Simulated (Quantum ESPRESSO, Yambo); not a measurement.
ZrSeS (2H monolayer (Janus)), treated twice.

The cell holds 3 atoms: 1 Zr, 1 S and 1 Se. Cell: a = 3.640 Å, b = 3.640 Å, c = 16.000 Å, α = 90.0°, β = 90.0°, γ = 120.0°. Vacuum lies along c.

```xyz
3
Lattice="3.6404 0.0000 0.0000 -1.8202 3.1527 0.0000 0.0000 0.0000 16.0000" Properties=species:S:1:pos:R:3
Zr    0.0000    2.1018    8.0841
S     1.8202    1.0509    9.5853
Se    1.8202    1.0509    6.3306
```

The structure was relaxed with PBE. The runs that relaxed it are not among those shown.

The first (Yambo, G0W0 on PBE, norm-conserving files, 6×6×1 mesh, 134 bands, screening to 108.8 eV, Godby-Needs plasmon pole) moved the gap on the mesh from 1.00 eV to 2.17 eV.

**Question.** What gap does the second give (Yambo, G0W0 on PBE, norm-conserving files, 6×6×1 mesh, 265 bands, screening to 136.1 eV, Godby-Needs plasmon pole)?

2.20 eV, that is +0.03 eV from the first. More bands and a higher cutoff deepen the correlation part, unequally for the two edges.

In the G0W0 run levels were corrected at 3 k points alone, so a gap called «on the mesh» is the least over those, and an edge elsewhere would be missed.

A denser mesh or path gives a starting gap of 0.90 eV: the GW mesh misses a band edge, so its gaps are not the fundamental one.

Measured cost of this study's runs, whether or not they are used above (PBE, ZrSeS, 3 atoms, cutoff 104 Ry), all on 4 MPI ranks of Arm Neoverse V2, shared host:

| program | run | k-mesh | bands | wall time |
| --- | --- | --- | --- | --- |
| Quantum ESPRESSO's pw.x | SCF | 9×9×1 | – | 30 s |
| Quantum ESPRESSO's pw.x | states at fixed density | 6×6×1 | 265 | 2 min |

Each time is that of one step. Some steps read the files of earlier runs, which need not all be listed here.

[Paths, hosts, dates, memory and timing lines, banners, echoed tables and standing remarks are left out of the program output.]

[Logs are printed without paths, hosts, clocks, repeated set-up lines and the standing remarks that a program may print on its own settings, such as how far it seeks lower states.]

[Runs of the session that timed out or met a known fault of the program may be left out.]

[Hosts, paths, dates, database ids (printed as entryN), source tags and the programs' standing remarks are cut or masked in the printed files.]

[This study's Quantum ESPRESSO runs used version 7.5.]
